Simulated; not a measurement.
Records of electronic-structure calculations.

### BaH2 (model cell, started as CdI2 type): relaxing the cell for a phonon run

It takes space group P-3m1 (No. 164, trigonal). Conventional cell: a = 4.256 Å, b = 4.256 Å, c = 4.314 Å, α = 90.00°, β = 90.00°, γ = 120.00°. Nearest to Ba lie 6 H at 2.66 Å. Nearest to H lie 3 Ba at 2.66 Å. Farther neighbours are not listed.

```
Ba H
1.0
     4.25611    0.00000    0.00000
    -2.12805    3.68590    0.00000
     0.00000    0.00000    4.31390
Ba H
1 2
Cartesian
  0.0000 0.0000 0.0000
  0.0000 2.4573 1.0228
  2.1281 1.2286 3.2911
```

```yaml
method: DFT PBE, scalar-relativistic, plane waves, PAW
program: unnamed code
settings_of_one_run: cutoff 420 eV, 6×6×4 k-mesh, fixed occupations
cost: 4 runs, 53 s in all on 4 threads of Arm Neoverse V2, shared host (the runs of this entry)
notes: The structure was built from a prototype and need not be the compound’s stable phase. Spin-orbit coupling is left out, which can matter for the heavy elements here. The starting cell was built on a prototype and not taken from a measurement, so the phase need not exist.
space_group_after_relaxation_within_0p01_a: P-3m1
lattice_constant_a: 4.256 Å
lattice_constant_b: 4.256 Å
lattice_constant_c: 4.314 Å
volume_per_atom: 22.6 Å³
gap_on_the_k_mesh: 1.47 eV
```

The largest force component left is 0.21 meV/Å and the pressure is -0.006 GPa, within the tolerances set. The cell now holds 22.56 Å³/atom. The relaxation keeps the symmetry of its start, so it says nothing on stability against lower symmetry.

[Logs are printed without paths, hosts, clocks, repeated set-up lines and the standing remarks that a program may print on its own settings, such as how far it seeks lower states.]

[Hosts, paths, dates, database ids (printed as entryN), source tags and the programs' standing remarks are cut or masked in the printed files.]
